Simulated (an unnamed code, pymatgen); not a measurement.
# Powder pattern of ZnHI

Space group P4/nmm (no. 129, origin choice 1), a = 3.5828 Å, c = 9.7960 Å.

```
site  atom    x    y       z
  2c     I  1/2    0  0.2819
  2c    Zn  1/2    0  0.9020
  2a     H  1/2  1/2       0
```

The structure is made up (other elements in a known structure type) and was relaxed with DFT (PBE) in that symmetry; it need not be stable.

Give the powder pattern for Cu Kα (mean) X-rays, λ = 1.54184 Å, 2θ from 5° to 75° (lines of intensity 2 or more; no thermal factor).

| 2θ (°) | d (Å) | I | hkl |
| --- | --- | --- | --- |
| 9.027 | 9.7960 | 30.3 | 001 |
| 18.111 | 4.8980 | 42.5 | 002 |
| 26.490 | 3.3648 | 55.6 | 101 |
| 27.312 | 3.2653 | 5.5 | 003 |
| 30.923 | 2.8917 | 76.2 | 102 |
| 35.432 | 2.5334 | 74.1 | 110 |
| 36.639 | 2.4527 | 3.7 | 111 |
| 37.258 | 2.4134 | 100.0 | 103 |
| 40.070 | 2.2502 | 23.5 | 112 |
| 44.829 | 2.0218 | 4.0 | 104 |
| 45.306 | 2.0016 | 4.8 | 113 |
| 46.343 | 1.9592 | 13.9 | 005 |
| 50.979 | 1.7914 | 26.3 | 200 |
| 53.292 | 1.7190 | 4.7 | 105 |
| 54.545 | 1.6824 | 9.1 | 202 |
| 56.352 | 1.6327 | 2.7 | 006 |
| 58.357 | 1.5813 | 12.1 | 211 |
| 58.793 | 1.5706 | 2.4 | 203 |
| 59.659 | 1.5498 | 26.1 | 115 |
| 60.826 | 1.5229 | 20.9 | 212 |
| 62.517 | 1.4857 | 4.7 | 106 |
| 64.816 | 1.4384 | 37.7 | 213 |
| 68.353 | 1.3724 | 6.1 | 116 |
| 70.195 | 1.3408 | 2.3 | 214 |
| 71.341 | 1.3221 | 14.9 | 205 |
| 74.977 | 1.2667 | 8.1 | 220 |

The strongest lines are 103 at 37.26°, 102 at 30.92° and 110 at 35.43°. These are simulated lines (pymatgen; kinematic powder X-ray diffraction, neutral independent atoms without anomalous dispersion, Lorentz-polarisation factor of an unpolarised beam without monochromator).

Intensity goes as |F|² × multiplicity × Lorentz-polarisation factor, with F = Σ f exp(−B s²) × Σ exp 2πi(hx + ky + lz) over the elements, s = sin θ/λ (f in electrons):

| hkl | s (Å⁻¹) | I: f·T × phase sum | Zn: f·T × phase sum | H: f·T × phase sum | abs F | m | LP | I |
| --- | --- | --- | --- | --- | --- | --- | --- | --- |
| 103 | 0.207 | 41.90 × (0.00+1.65i) | 24.04 × (0.00+1.92i) | 0.46 × (0.00) | 115.3 | 8 | 16.9 | 100.0 |
| 102 | 0.173 | 44.13 × (0.00+0.78i) | 25.29 × (0.00+1.89i) | 0.57 × (0.00) | 82.2 | 8 | 25.3 | 76.2 |
| 002 | 0.102 | 49.00 × (-1.84) | 27.85 × (0.67) | 0.80 × (2.00) | 70.1 | 2 | 77.8 | 42.5 |

For 103, |F| is 87 % of what all atoms in phase would give; for 002 it is 45 %.

Predict the lines for neutrons of λ = 2.0775 Å, 5° to 80° (lines of intensity 0.5 or more), with isotropic B of 0.84 Å² (I), 1.12 Å² (Zn) and 2.08 Å² (H).

```
2θ (°)   d (Å)      I  hkl
24.488  4.8980   38.9  002
35.963  3.3648    6.1  101
37.098  3.2653    1.9  003
42.104  2.8917   67.2  102
48.412  2.5334  100.0  110
50.113  2.4527   45.1  111
50.194  2.4490    4.0  004
50.987  2.4134   82.8  103
62.524  2.0016   14.9  113
64.036  1.9592   26.7  005
70.881  1.7914   13.9  200
72.304  1.7608    3.6  114
74.355  1.7190    2.9  105
76.256  1.6824   18.2  202
79.022  1.6327   10.6  006
```

The strongest lines are 110 at 48.41°, 103 at 50.99° and 102 at 42.10°. Calculated with pymatgen: kinematic powder neutron diffraction, constant wavelength, bound coherent scattering lengths of natural elements, Lorentz factor 1/(sin² θ cos θ), nuclear scattering alone.

Scattering powers: I Z = 53, b = 5.28 fm, Zn Z = 30, b = 5.68 fm and H Z = 1, b = -3.739 fm. H scatters neutrons with a negative length.

Among the lines of one family that both lists hold, without thermal factors and against the in-phase sum, |F| of 111 gains most on going from X-rays to neutrons (I = 3.7 with X-rays, 45.1 with neutrons) and that of 200 loses most (26.3 and 13.9); the two scales and wavelengths differ, so compare d, not 2θ.

Natural hydrogen adds a large incoherent background, which is why such samples are usually deuterated.

What the underlying runs cost (ZnHI), all on 4 threads of Arm Neoverse V2, shared host:

| program | run | level | atoms | k-mesh | cutoff | wall time |
| --- | --- | --- | --- | --- | --- | --- |
| pymatgen | X-ray powder pattern | – | – | – | – | 1.2 s |
| pymatgen | neutron powder pattern | – | – | – | – | 1.2 s |
| unnamed code | cell relaxation | PBE | 6 | 7×7×3 | 420 eV | 18 s |

[Logs are printed without paths, hosts, clocks, repeated set-up lines and the standing remarks that a program may print on its own settings, such as how far it seeks lower states.]

[A formula made up here can match a known compound.]
